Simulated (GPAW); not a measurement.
# Screening of a field by 2H-WSTe monolayer, part 2 of 2

Wanted: the out-of-plane polarisability of 2H-WSTe monolayer.

GPAW 26.7.0; GPAW, PAW setups; layer in a repeated cell with vacuum, relaxation of atoms and in-plane cell (the session's first sound run).

So far. Step 8 (Field on): The dipole is now -0.0451 e Å, against -0.076 in the run without a field. Step 9 (In a field): The dipole is now -0.0142 e Å, against -0.076 in the run without a field.

## Step 10: Field on

The input, run.py:

```python
import json
import numpy as np
from ase import Atoms
from gpaw import GPAW, PW
from gpaw.external import ConstantElectricField

slab = Atoms(
    ['Te', 'W', 'S'],
    positions=[
        [0.00000, 1.94113, 8.00000],
        [0.00000, 0.00000, 9.90808],
        [0.00000, 1.94113, 11.39144]],
    cell=[[3.36215, 0.0, 0.0], [-1.68107, 2.91171, 0.0], [0.0, 0.0, 19.3914]],
    pbc=[True, True, False])

slab.calc = GPAW(mode=PW(400), xc='PBE', kpts={'size': (9, 9, 1), 'gamma': True},
                 occupations={'name': 'fermi-dirac', 'width': 0.05}, nbands='160%',
                 convergence={'density': 1e-05}, maxiter=200,
                 poissonsolver={'dipolelayer': 'xy'},
                 external=ConstantElectricField(0.3, [0, 0, 1]),
                 symmetry={'tolerance': 1e-3}, txt='slab.txt')
result = {}
energy = slab.get_potential_energy()
fermi = slab.calc.get_fermi_level()
v = slab.calc.get_electrostatic_potential().mean((0, 1)) - fermi
n = slab.calc.get_pseudo_density().mean((0, 1))
L = slab.cell[2, 2]
z = np.arange(len(v)) * L / len(v)
low, high = slab.positions[:, 2].min(), slab.positions[:, 2].max()
below, above = np.interp([low - 5.8, high + 5.8], z, v)
slopes = [np.interp(x, z, np.gradient(v, z)) for x in (low - 5.8, high + 5.8)]
eps = np.array([[slab.calc.get_eigenvalues(k, s) for k in range(len(slab.calc.get_ibz_k_points()))]
                for s in range(slab.calc.get_number_of_spins())]) - fermi
top, bottom = eps[eps < 0].max(), eps[eps > 0].min()
dipole = slab.get_dipole_moment()[2]
print(f'energy {energy:.4f} eV, Fermi level {fermi:.4f} eV, dipole {dipole:.5f} e A')
print(f'potential 5.8 A off the faces, from the Fermi level: lower {below:.4f} eV, upper {above:.4f} eV')
print(f'slope of the potential there: lower {slopes[0]:.5f}, upper {slopes[1]:.5f} eV/A')
print(f'nearest levels on the mesh: {top:.4f} and {bottom:.4f} eV')
print('magnetic moment', round(slab.get_magnetic_moment(), 3))
result.update(energy=energy, fermi=fermi, dipole=dipole, below=below, above=above, slopes=slopes, edges=[top, bottom],
              z=z.tolist(), v=v.tolist(), n=n.tolist(), positions=slab.positions.tolist(),
              forces=slab.get_forces(apply_constraint=False).tolist(), moments=slab.get_magnetic_moments().tolist())
json.dump(result, open('result.json', 'w'))
```

Command:

```
$ OMP_NUM_THREADS=1 OPENBLAS_NUM_THREADS=1 python run.py
```

Wall time 29 s (1 thread of AMD EPYC 9R14 (Zen 4), shared host); peak memory 0.26 GiB.

Table of electrostatic potential energy of an electron (without an applied field's), less the Fermi level, planar mean by z:

| z (Å) | electrostatic potential energy of an electron (without an applied field's), less the Fermi level, planar mean (eV) |
| --- | --- |
| 0.0 | 4.46 |
| 0.5 | 4.61 |
| 1.0 | 4.61 |
| 1.5 | 4.61 |
| 2.0 | 4.61 |
| 2.5 | 4.61 |
| 3.0 | 4.61 |
| 3.5 | 4.61 |
| 4.0 | 4.61 |
| 4.5 | 4.61 |
| 5.0 | 4.59 |
| 5.5 | 4.54 |
| 6.0 | 4.32 |
| 6.5 | 3.45 |
| 7.0 | 0.127 |
| 7.5 | -10.9 |
| 8.0 | -23.6 |
| 8.5 | -11.8 |
| 9.0 | -5.11 |
| 9.5 | -13.9 |
| 10.0 | -21.0 |
| 10.5 | -10.1 |
| 11.0 | -10.2 |
| 11.5 | -16.1 |
| 12.0 | -2.19 |
| 12.5 | 2.96 |
| 13.0 | 4.03 |
| 13.5 | 4.25 |
| 14.0 | 4.29 |
| 14.5 | 4.30 |
| 15.0 | 4.30 |
| 15.5 | 4.30 |
| 16.0 | 4.30 |
| 16.5 | 4.30 |
| 17.0 | 4.30 |
| 17.5 | 4.30 |
| 18.0 | 4.30 |
| 18.5 | 4.30 |
| 19.0 | 4.31 |

The dipole is now 0.0167 e Å, against -0.076 in the run without a field.

## Step 11: The series

The members are put on one axis.

This step: induced dipole against applied field (GPAW 26.7.0).

Table of dipole along the normal by field:

| field (V/Å) | dipole along the normal (e·Å) |
| --- | --- |
| -0.200 | -0.138 |
| -0.100 | -0.107 |
| -0.050 | -0.0913 |
| 0.000 | -0.0762 |
| 0.050 | -0.0605 |
| 0.100 | -0.0451 |
| 0.200 | -0.0142 |
| 0.300 | 0.0167 |

## Step 12: A changed run

One more run, with changed settings.

This step: GPAW, PAW setups; slab in vacuum (GPAW 26.7.0).

Edit run.py of step 10 so:

```diff
@@ -4,3 +4,2 @@
 from gpaw import GPAW, PW
-from gpaw.external import ConstantElectricField
 
@@ -15,7 +14,6 @@
 
-slab.calc = GPAW(mode=PW(400), xc='PBE', kpts={'size': (9, 9, 1), 'gamma': True},
+slab.calc = GPAW(mode=PW(400), xc='PBE', kpts={'size': (1, 1, 1), 'gamma': True},
                  occupations={'name': 'fermi-dirac', 'width': 0.05}, nbands='160%',
-                 convergence={'density': 1e-05}, maxiter=200,
+                 convergence={'density': 1e-05}, maxiter=50,
                  poissonsolver={'dipolelayer': 'xy'},
-                 external=ConstantElectricField(0.3, [0, 0, 1]),
                  symmetry={'tolerance': 1e-3}, txt='slab.txt')
```

It took 3.4 s on 1 thread; peak memory 0.16 GiB.

The run finished. A setting was moved off its sound value on purpose, so it serves as a test and not as the result.

The fault put into the input: one k-point (kpts = [1, 1]).

The two runs compared:

| quantity | this run | sound run | difference |
| --- | --- | --- | --- |
| dipole along the normal (e·Å) | -0.14840 | -0.076186 | -0.0722 |
| upper work function (eV) | 5.8101 | 5.1071 | 0.703 |
| lower work function (eV) | 3.0716 | 3.7035 | -0.632 |
| upper ionisation energy (eV) | 6.8315 | 5.7152 | 1.12 |

The two runs differ clearly in the dipole along the normal: -0.148 e·Å against -0.0762 e·Å.

## Step 13: Results

* work function, upper and lower face (Fermi level placed in the gap by the smearing): 5.107 and 3.704 eV
* ionisation energy from the upper face (highest filled level on the mesh): 5.72 eV
* electron affinity from the upper face (lowest empty Kohn-Sham level on the mesh): 4.47 eV
* dipole along the normal: -0.0762 e Å
* induced dipole per field: 0.308 e Å per V/Å
* out-of-plane polarisability per area, α/(ε0 A): 5.70 Å

**Reading.** The field induces 0.308 e Å per V/Å, a polarisable thickness α/(ε0 A) of 5.70 Å beside 3.39 Å between the outermost nuclei. A perfect conductor would give the distance between its two image planes; a dielectric of thickness t gives t(1 - 1/ε). The two faces differ by 1.4 eV, the step that the slab's dipole makes (e p/(ε0 A) gives 1.4 eV), so the dipole layer is needed. The levels nearest the Fermi level on the mesh lie 1.25 eV apart, so the slab is gapped there: the smearing puts the Fermi level inside the gap, and from either face the ionisation energy is the work function plus 0.61 eV. Both are Kohn-Sham levels on the mesh, and semilocal gaps are too small, so the affinity tends to come out too large and the ionisation energy too small. The induced dipole is linear in the field over this range. With elements this heavy, spin-orbit coupling can move band edges by tenths of an eV. The relaxation of atoms and cell ran in a fully periodic cell without the dipole layer, so the atoms of this polar layer felt a small spurious field. The layer's cell and atoms come from the relaxation; spin-orbit coupling and temperature are left out.

[Logs are printed without paths, hosts, clocks, repeated set-up lines and the standing remarks that a program may print on its own settings, such as how far it seeks lower states.]

[Hosts, paths, dates, database ids (printed as entryN), source tags and the programs' standing remarks are cut or masked in the printed files.]
